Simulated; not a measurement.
# Dielectric response of KF (110) films

Wanted: ε of rocksalt KF (110) by finite fields on slabs, and the band edges against the vacuum where run.

Main program and level: unnamed code; plane-wave DFT, LDA, built-in PAW (set soft_1); PAW set soft_1, in the first sound run; inputs show where later runs differ.

This is a report of a sequence of runs, with most program output left out.

## Step 1: The starting structure

The cell holds 10 atoms: 5 K and 5 F. Cell: a = 3.783 Å, b = 5.350 Å, c = 25.566 Å, α = 90.0°, β = 90.0°, γ = 90.0°. It derives from KF (rocksalt KF). Vacuum lies along c.

## Step 2: Relaxation, 10 atoms, units 5

The structure is relaxed first, because levels and dipoles at a surface follow the positions of the outer atoms.

The input, input.yaml:

```yaml
crystal:
  lattice:
    - [3.78302128, 0.0, 0.0]
    - [0.0, 5.35, 0.0]
    - [0.0, 0.0, 25.5660425587]
  atoms:
    - { symbol: K, position: [0.5, 0.5, 0.3520294539] }
    - { symbol: F, position: [0.5, 0.0, 0.3520294539] }
    - { symbol: K, position: [0.0, 0.0, 0.4260147269] }
    - { symbol: F, position: [0.0, 0.5, 0.4260147269] }
    - { symbol: K, position: [0.5, 0.5, 0.5] }
    - { symbol: F, position: [0.5, 0.0, 0.5] }
    - { symbol: K, position: [0.0, 0.0, 0.5739852731] }
    - { symbol: F, position: [0.0, 0.5, 0.5739852731] }
    - { symbol: K, position: [0.5, 0.5, 0.6479705461] }
    - { symbol: F, position: [0.5, 0.0, 0.6479705461] }
kpoints:
  mp_grid: { grid: [8, 6, 1] }
hamiltonian:
  xc: lda
  pseudopotentials: { kind: paw, paw: { folder: soft_1 }, xc_functional: pbe }
scf:
  occupations: { method: fixed }
  convergence: { dr2_threshold: 1.0e-09 }
efield:
  axis: 3
  dipole_correction: true
  ramp_position: 0.97
  ramp_width: 0.06
relax:
  f_tol: 0.003
  max_steps: 100
output:
  write_potential: true
  write_density: true
  volumetric_format: npy
```

Launch:

```console
dft run input.yaml --threads 4 --pin off --max-ram 8192MiB --backend cpu --events-out ev --progress --plain --runs-dir out
```

Run time: 57 s. Hardware: 4 threads of Arm Neoverse V2, shared host; peak memory 0.96 GiB; 3.7 min of CPU time.

Relaxation path:

```tsv
step	energy less that of the first step (eV)	largest force component (eV/Å)
1	0.0000	0.4338
2	-0.2287	0.1658
3	-0.2787	0.0919
4	-0.2813	0.0266
5	-0.2816	0.0265
6	-0.2818	0.0005
```

The run keeps the 4 symmetry operations that it works with, so distortions that break them were not tested.

The atoms that moved most (Å):

```tsv
atom	dx	dy	dz	length
F10	0.000	0.000	-0.361	0.361
F2	0.000	0.000	0.361	0.361
K1	0.000	0.000	0.325	0.325
K9	0.000	0.000	-0.325	0.325
K3	0.000	0.000	0.088	0.088
K7	0.000	0.000	-0.088	0.088
F8	0.000	0.000	-0.068	0.068
F4	0.000	0.000	0.068	0.068
```

Final coordinates:

```cif
data_structure
_symmetry_space_group_name_H-M 'P 1'
_symmetry_Int_Tables_number 1
_cell_length_a 3.7830
_cell_length_b 5.3500
_cell_length_c 25.5660
_cell_angle_alpha 90.000
_cell_angle_beta 90.000
_cell_angle_gamma 90.000
_cell_volume 517.44
loop_
_atom_site_label
_atom_site_type_symbol
_atom_site_fract_x
_atom_site_fract_y
_atom_site_fract_z
_atom_site_occupancy
K1 K 0.50000 0.50000 0.36474 1
F2 F 0.50000 0.00000 0.36614 1
K3 K 0.00000 0.00000 0.42947 1
F4 F 0.00000 0.50000 0.42868 1
K5 K 0.50000 0.50000 0.50000 1
F6 F 0.50000 0.00000 0.50000 1
K7 K 0.00000 0.00000 0.57053 1
F8 F 0.00000 0.50000 0.57132 1
K9 K 0.50000 0.50000 0.63526 1
F10 F 0.50000 0.00000 0.63386 1
```

This step gave:

```yaml
gap_on_the_k_mesh: 4.883 eV
dipole_along_the_normal: 8.32e-8 e·Å
ionisation_energy_upper_face: 5.981 eV
electron_affinity_upper_face: 1.098 eV
```

Running mean over 1.892 Å of the planar mean; the ramp of the sawtooth is left out. Table of electron's electrostatic potential energy less the highest filled level by z:

z (Å), electron's electrostatic potential energy less the highest filled level (eV) and a bar:
```
      3.0       5.98 ##############################
      3.5       5.98 ##############################
      4.0       5.98 ##############################
      4.5       5.98 ##############################
      5.0       5.98 ##############################
      5.5       5.98 ##############################
      6.0       5.98 ##############################
      6.5       5.98 ##############################
      7.0       5.95 ##############################
      7.5       5.83 #############################
      8.0       5.04 #########################
      8.5       3.09 ###############
      9.0       1.49 #######
      9.5       0.82 ####
     10.0       0.10 
     10.5       0.28 #
     11.0       0.90 ####
     11.5       0.84 ####
     12.0       0.76 ####
     12.5       0.94 ####
     13.0       0.96 #####
     13.5       0.77 ####
     14.0       0.81 ####
     14.5       0.93 ####
     15.0       0.38 ##
     15.5       0.06 
     16.0       0.71 ###
     16.5       1.38 #######
     17.0       2.82 ##############
     17.5       4.84 ########################
     18.0       5.79 #############################
     18.5       5.95 ##############################
     19.0       5.97 ##############################
     19.5       5.98 ##############################
     20.0       5.98 ##############################
     20.5       5.98 ##############################
     21.0       5.98 ##############################
     21.5       5.98 ##############################
     22.0       5.98 ##############################
     22.5       5.98 ##############################
```

The relaxation took 6 steps and lowered the energy by 0.28 eV; the largest force on the free atoms ends at 5.2e-4 eV/Å.

The gap is 4.88 eV, with the valence edge 5.98 eV and the conduction edge 1.10 eV under the upper vacuum level.

## Step 3: The relaxed film, single point, 10 atoms, units 5

The film was relaxed beforehand; a single point on the relaxed positions gives its levels and potential.

input.yaml, the sections that differ from step 2:

```yaml
crystal:
  lattice:
    - [3.78302128, 0.0, 0.0]
    - [0.0, 5.35, 0.0]
    - [0.0, 0.0, 25.5660425587]
  atoms:
    - { symbol: K, position: [0.5, 0.5, 0.3647354607] }
    - { symbol: F, position: [0.5, 0.0, 0.3661405056] }
    - { symbol: K, position: [0.0, 0.0, 0.4294679593] }
    - { symbol: F, position: [0.0, 0.5, 0.4286767638] }
    - { symbol: K, position: [0.5, 0.5, 0.5000000001] }
    - { symbol: F, position: [0.5, 0.0, 0.5000000005] }
    - { symbol: K, position: [0.0, 0.0, 0.5705320413] }
    - { symbol: F, position: [0.0, 0.5, 0.5713232353] }
    - { symbol: K, position: [0.5, 0.5, 0.6352645393] }
    - { symbol: F, position: [0.5, 0.0, 0.6338594941] }
output:
  eigenvalues: true
  write_potential: true
  write_density: true
  volumetric_format: npy
# kpoints, hamiltonian, scf, efield: as in step 2
# relax: removed
```

Run time: 16 s. Hardware: 4 threads; peak memory 1.1 GiB; 62 s of CPU time.

Numbers from this step:

```yaml
dipole_along_the_normal: 1.32e-7 e·Å
```

Running mean over 1.892 Å of the planar mean; the ramp of the sawtooth is left out. The electron's electrostatic potential energy less the highest filled level by z:

z (Å), electron's electrostatic potential energy less the highest filled level (eV) and a bar:
```
      3.0       5.98 ##############################
      3.5       5.98 ##############################
      4.0       5.98 ##############################
      4.5       5.98 ##############################
      5.0       5.98 ##############################
      5.5       5.98 ##############################
      6.0       5.98 ##############################
      6.5       5.98 ##############################
      7.0       5.95 ##############################
      7.5       5.83 #############################
      8.0       5.04 #########################
      8.5       3.09 ###############
      9.0       1.49 #######
      9.5       0.82 ####
     10.0       0.10 
     10.5       0.28 #
     11.0       0.90 ####
     11.5       0.84 ####
     12.0       0.76 ####
     12.5       0.94 ####
     13.0       0.96 #####
     13.5       0.77 ####
     14.0       0.81 ####
     14.5       0.93 ####
     15.0       0.38 ##
     15.5       0.06 
     16.0       0.71 ###
     16.5       1.38 #######
     17.0       2.82 ##############
     17.5       4.84 ########################
     18.0       5.79 #############################
     18.5       5.95 ##############################
     19.0       5.97 ##############################
     19.5       5.98 ##############################
     20.0       5.98 ##############################
     20.5       5.98 ##############################
     21.0       5.98 ##############################
     21.5       5.98 ##############################
     22.0       5.98 ##############################
     22.5       5.98 ##############################
```

The gap is 4.88 eV, with the valence edge 5.98 eV and the conduction edge 1.10 eV under the upper vacuum level.

## Step 4: Single point, 10 atoms, units 5, field 0.1 V/Å

A sawtooth potential applies the field, turning back in the middle of the vacuum. With the dipole correction the typed value is the field outside the slab. The induced dipole is small, so the SCF threshold is tight.

Changes to input.yaml since step 3:

```diff
@@ -23,3 +23,3 @@
   occupations: { method: fixed }
-  convergence: { dr2_threshold: 1.0e-09 }
+  convergence: { dr2_threshold: 1.0e-10 }
 efield:
@@ -29,4 +29,4 @@
   ramp_width: 0.06
+  amplitude: 0.1
 output:
-  eigenvalues: true
   write_potential: true
```

Run time: 16 s. Hardware: 4 threads; peak memory 1.1 GiB.

This step gave:

| Item | Value |
| --- | --- |
| gap on the k-mesh | 4.538 eV |
| dipole along the normal | 0.05428 e·Å |

The dipole is 0.0543 e·Å, and the gap on the mesh 4.538 eV.

## Step 5: Atoms held, 10 atoms, units 5, field -0.1 V/Å

Changes to input.yaml since step 4:

```diff
@@ -29,3 +29,3 @@
   ramp_width: 0.06
-  amplitude: 0.1
+  amplitude: -0.1
 output:
```

Elapsed: 16 s, on 4 threads; peak memory 1.1 GiB; 62 s of CPU time.

The dipole is -0.0543 e·Å, and the gap on the mesh 4.538 eV.

## Step 6: Response with the atoms held, 10 atoms, units 5

This step: plane-wave DFT, LDA, built-in PAW (set soft_1); response to a field along the normal, atoms held; PAW set soft_1.

The two fields give this film's response with the atoms held: the electronic part.

This step gave:

```yaml
equivalent_conductor_thickness_p_eps_0ae: 4.853 Å
distance_between_the_outer_atoms: 6.916 Å
thickness: 9.458 Å
```

Local field over the applied field, running mean. From the potentials at -0.1 and 0.1 V/Å; running mean over 1.892 Å, taken twice. Local field over applied field against z:

```tsv
z (Å)	local field over applied field
4.5	1.000
5.0	0.999
5.5	0.998
6.0	0.994
6.5	0.982
7.0	0.951
7.5	0.888
8.0	0.791
8.5	0.675
9.0	0.566
9.5	0.490
10.0	0.457
10.5	0.456
11.0	0.469
11.5	0.483
12.0	0.491
12.5	0.493
13.0	0.493
13.5	0.491
14.0	0.484
14.5	0.471
15.0	0.457
15.5	0.455
16.0	0.483
16.5	0.553
17.0	0.659
17.5	0.777
18.0	0.877
18.5	0.945
19.0	0.979
19.5	0.993
20.0	0.998
20.5	0.999
21.0	1.000
```

Electrons, planar mean, per unit field. Induced electron density against z:

```tsv
z (Å)	induced electron density (e/Å³ per V/Å)
4.5	6.7e-7
5.0	2.1e-6
5.5	6.9e-6
6.0	2.1e-5
6.5	6.5e-5
7.0	1.9e-4
7.5	5.4e-4
8.0	0.00143
8.5	0.00281
9.0	0.00143
9.5	2.3e-4
10.0	-8.8e-4
10.5	7.7e-4
11.0	-1.8e-4
11.5	-0.00148
12.0	7.4e-4
12.5	6.2e-4
13.0	-3.5e-4
13.5	-0.00109
14.0	0.00136
14.5	1.6e-4
15.0	-6.1e-4
15.5	6.4e-4
16.0	5.5e-5
16.5	-9.5e-4
17.0	-0.00289
17.5	-0.00160
18.0	-6.2e-4
18.5	-2.2e-4
19.0	-7.5e-5
19.5	-2.5e-5
20.0	-7.9e-6
20.5	-2.5e-6
21.0	-7.9e-7
```

By hand: between -0.1 and 0.1 V/Å the dipole changes by 0.1086 e·Å, a slope of 0.5428 e·Å²/V. A perfect conductor of thickness t has p = ε₀AEt, so t = 180.95 × 0.5428 / 20.239 = 4.85 Å (e/ε₀ = 180.95 V·Å, A in Å²).

The induced dipole is that of a conductor 4.85 Å thick.

## Step 7: Field on, atoms free, 10 atoms, field 0.05 V/Å

This step: plane-wave DFT, LDA, built-in PAW (set soft_1); PAW set soft_1.

Now the atoms may follow the field. A weak field makes forces of meV/Å to tens of meV/Å, so the force tolerance is set well below the usual one.

Changes to input.yaml since step 5:

```diff
@@ -29,3 +29,6 @@
   ramp_width: 0.06
-  amplitude: -0.1
+  amplitude: 0.05
+relax:
+  f_tol: 0.0006
+  max_steps: 70
 output:
```

Elapsed: 41 s, on 4 threads; peak memory 0.95 GiB; 2.7 min of CPU time.

The steps of the relaxation:

```tsv
step	energy less that of the first step (eV)	largest force component (eV/Å)
1	0.0000	0.0289
2	0.0003	0.0354
3	-0.0005	0.0023
4	-0.0005	0.0007
5	-0.0005	0.0001
```

Relaxation step 2 was tried and not accepted.

Forces are held to the 4 operations that the run works with; a distortion that breaks them can't arise in this run.

Final coordinates:

```xyz
10
Lattice="3.7830 0.0000 0.0000 0.0000 5.3500 0.0000 0.0000 0.0000 25.5660" Properties=species:S:1:pos:R:3
K     1.8915    2.6750    9.3315
F     1.8915    0.0000    9.3535
K     0.0000    0.0000   10.9782
F     0.0000    2.6750   10.9611
K     1.8915    2.6750   12.7896
F     1.8915    0.0000   12.7764
K     0.0000    0.0000   14.5851
F     0.0000    2.6750   14.6083
K     1.8915    2.6750   16.2482
F     1.8915    0.0000   16.1983
```

Numbers from this step:

```yaml
gap_on_the_k_mesh: 4.851 eV
dipole_along_the_normal: 0.04710 e·Å
```

The relaxation took 5 steps and lowered the energy by 5.0e-4 eV; the largest force on the free atoms ends at 9.1e-5 eV/Å.

The dipole is 0.0471 e·Å, and the gap on the mesh 4.851 eV.

## Step 8: Relaxing in the field, 10 atoms, field -0.05 V/Å

The opposite sign, again from the field-free geometry; the difference of the two cancels what relaxes without a field.

Changes to input.yaml since step 7:

```diff
@@ -29,3 +29,3 @@
   ramp_width: 0.06
-  amplitude: 0.05
+  amplitude: -0.05
 relax:
```

Run time: 41 s. Hardware: 4 threads; peak memory 0.96 GiB; 2.7 min of CPU time.

Relaxation path:

```tsv
step	energy less that of the first step (eV)	largest force component (eV/Å)
1	0.0000	0.0289
2	0.0003	0.0354
3	-0.0005	0.0028
4	-0.0005	0.0006
5	-0.0005	0.0001
```

Relaxation step 2 was tried and not accepted.

The run keeps the 4 symmetry operations that it works with, so distortions that break them were not tested.

The relaxation took 5 steps and lowered the energy by 5.0e-4 eV; the largest force on the free atoms ends at 1.3e-4 eV/Å.

The dipole is -0.0471 e·Å, and the gap on the mesh 4.851 eV.

## Step 9: Response with the atoms relaxed, 10 atoms, units 5

This step: plane-wave DFT, LDA, built-in PAW (set soft_1); response to a field along the normal, atoms relaxed; PAW set soft_1.

The two relaxed runs give the static response.

Numbers from this step:

```yaml
equivalent_conductor_thickness_p_eps_0ae: 8.424 Å
distance_between_the_outer_atoms: 6.917 Å
```

Local field over the applied field, running mean. From the potentials at -0.05 and 0.05 V/Å; running mean over 1.892 Å, taken twice. The local field over applied field by z:

z (Å), local field over applied field and a bar from the least value:
```
      4.5      1.000 ##############################
      5.0      0.999 ##############################
      5.5      0.998 ##############################
      6.0      0.994 ##############################
      6.5      0.990 ##############################
      7.0      0.960 #############################
      7.5      0.798 #########################
      8.0      0.554 ##################
      8.5      0.184 ########
      9.0     -0.077 #
      9.5     -0.109 
     10.0      0.042 ####
     10.5      0.364 #############
     11.0      0.474 ################
     11.5      0.425 ##############
     12.0      0.131 ######
     12.5     -0.080 #
     13.0     -0.086 #
     13.5      0.082 #####
     14.0      0.399 ##############
     14.5      0.476 ################
     15.0      0.390 ##############
     15.5      0.083 #####
     16.0     -0.101 
     16.5     -0.090 #
     17.0      0.133 #######
     17.5      0.514 #################
     18.0      0.770 ########################
     18.5      0.945 #############################
     19.0      0.992 ##############################
     19.5      0.993 ##############################
     20.0      0.998 ##############################
     20.5      0.999 ##############################
     21.0      1.000 ##############################
```

The induced dipole is that of a conductor 8.42 Å thick.

## Step 10: Relaxing the film, 16 atoms, units 8

This step: plane-wave DFT, LDA, built-in PAW (set soft_1); PAW set soft_1.

System of this step: KF (110), 8 units. The cell holds 16 atoms: 8 K and 8 F. Its edges and angles: a = 3.783 Å, b = 5.350 Å, c = 31.241 Å, α = 90.0°, β = 90.0°, γ = 90.0°. It derives from KF (rocksalt KF). Vacuum lies along c.

The next thickness, treated alike, so that differences show the interior and the faces cancel.

The input, input.yaml:

```yaml
crystal:
  lattice:
    - [3.78302128, 0.0, 0.0]
    - [0.0, 5.35, 0.0]
    - [0.0, 0.0, 31.2405744777]
  atoms:
    - { symbol: K, position: [0.5, 0.5, 0.2880868918] }
    - { symbol: F, position: [0.5, 0.0, 0.2880868918] }
    - { symbol: K, position: [0.0, 0.0, 0.3486334942] }
    - { symbol: F, position: [0.0, 0.5, 0.3486334942] }
    - { symbol: K, position: [0.5, 0.5, 0.4091800965] }
    - { symbol: F, position: [0.5, 0.0, 0.4091800965] }
    - { symbol: K, position: [0.0, 0.0, 0.4697266988] }
    - { symbol: F, position: [0.0, 0.5, 0.4697266988] }
    - { symbol: K, position: [0.5, 0.5, 0.5302733012] }
    - { symbol: F, position: [0.5, 0.0, 0.5302733012] }
    - { symbol: K, position: [0.0, 0.0, 0.5908199035] }
    - { symbol: F, position: [0.0, 0.5, 0.5908199035] }
    - { symbol: K, position: [0.5, 0.5, 0.6513665058] }
    - { symbol: F, position: [0.5, 0.0, 0.6513665058] }
    - { symbol: K, position: [0.0, 0.0, 0.7119131082] }
    - { symbol: F, position: [0.0, 0.5, 0.7119131082] }
kpoints:
  mp_grid: { grid: [8, 6, 1] }
hamiltonian:
  xc: lda
  pseudopotentials: { kind: paw, paw: { folder: soft_1 }, xc_functional: pbe }
scf:
  occupations: { method: fixed }
  convergence: { dr2_threshold: 1.0e-09 }
efield:
  axis: 3
  dipole_correction: true
  ramp_position: 0.97
  ramp_width: 0.06
relax:
  f_tol: 0.003
  max_steps: 100
output:
  write_potential: true
  write_density: true
  volumetric_format: npy
```

The job ended after 2.1 min (4 threads; peak memory 1.5 GiB).

The steps of the relaxation:

```tsv
step	energy less that of the first step (eV)	largest force component (eV/Å)
1	0.0000	0.4361
2	-0.2343	0.1773
3	-0.3399	0.0724
4	-0.3731	0.0779
5	-0.3789	0.0131
6	-0.3790	0.0017
```

The run keeps the 4 symmetry operations that it works with, so distortions that break them were not tested.

The atoms that moved most (Å):

```tsv
atom	dx	dy	dz	length
F2	0.000	0.000	0.552	0.552
F16	0.000	0.000	-0.552	0.552
K15	0.000	0.000	-0.501	0.501
K1	0.000	0.000	0.501	0.501
K3	0.000	0.000	0.273	0.273
K13	0.000	0.000	-0.273	0.273
F14	0.000	0.000	-0.231	0.231
F4	0.000	0.000	0.231	0.231
```

The relaxation took 6 steps and lowered the energy by 0.38 eV; the largest force on the free atoms ends at 0.0017 eV/Å.

The gap is 4.98 eV, with the valence edge 6.01 eV and the conduction edge 1.02 eV under the upper vacuum level.

## Step 11: The relaxed film, single point, 16 atoms, units 8

input.yaml, the sections that differ from step 10:

```yaml
crystal:
  lattice:
    - [3.78302128, 0.0, 0.0]
    - [0.0, 5.35, 0.0]
    - [0.0, 0.0, 31.2405744777]
  atoms:
    - { symbol: K, position: [0.5, 0.5, 0.3041168793] }
    - { symbol: F, position: [0.5, 0.0, 0.3057441049] }
    - { symbol: K, position: [0.0, 0.0, 0.3573722279] }
    - { symbol: F, position: [0.0, 0.5, 0.3560261033] }
    - { symbol: K, position: [0.5, 0.5, 0.4150020999] }
    - { symbol: F, position: [0.5, 0.0, 0.4160208746] }
    - { symbol: K, position: [0.0, 0.0, 0.4718084926] }
    - { symbol: F, position: [0.0, 0.5, 0.4709177491] }
    - { symbol: K, position: [0.5, 0.5, 0.5281920046] }
    - { symbol: F, position: [0.5, 0.0, 0.5290827155] }
    - { symbol: K, position: [0.0, 0.0, 0.5849977886] }
    - { symbol: F, position: [0.0, 0.5, 0.5839796793] }
    - { symbol: K, position: [0.5, 0.5, 0.6426277738] }
    - { symbol: F, position: [0.5, 0.0, 0.6439731079] }
    - { symbol: K, position: [0.0, 0.0, 0.6958824545] }
    - { symbol: F, position: [0.0, 0.5, 0.6942559442] }
output:
  eigenvalues: true
  write_potential: true
  write_density: true
  volumetric_format: npy
  elf: true
# kpoints, hamiltonian, scf, efield: as in step 10
# relax: removed
```

Run time: 36 s. Hardware: 4 threads; peak memory 1.8 GiB; 2.3 min of CPU time.

The gap is 4.98 eV, with the valence edge 6.01 eV and the conduction edge 1.02 eV under the upper vacuum level.

[end of part 1 of 3]

[Logs are printed without paths, hosts, clocks, repeated set-up lines and the standing remarks that a program may print on its own settings, such as how far it seeks lower states.]

[Hosts, paths, dates, database ids (printed as entryN), source tags and the programs' standing remarks are cut or masked in the printed files.]

[Maps of the electrostatic potential energy from the program leave out the sawtooth potential of an applied field or a dipole correction, so their vacuum need not be flat; planar profiles and work functions include it.]
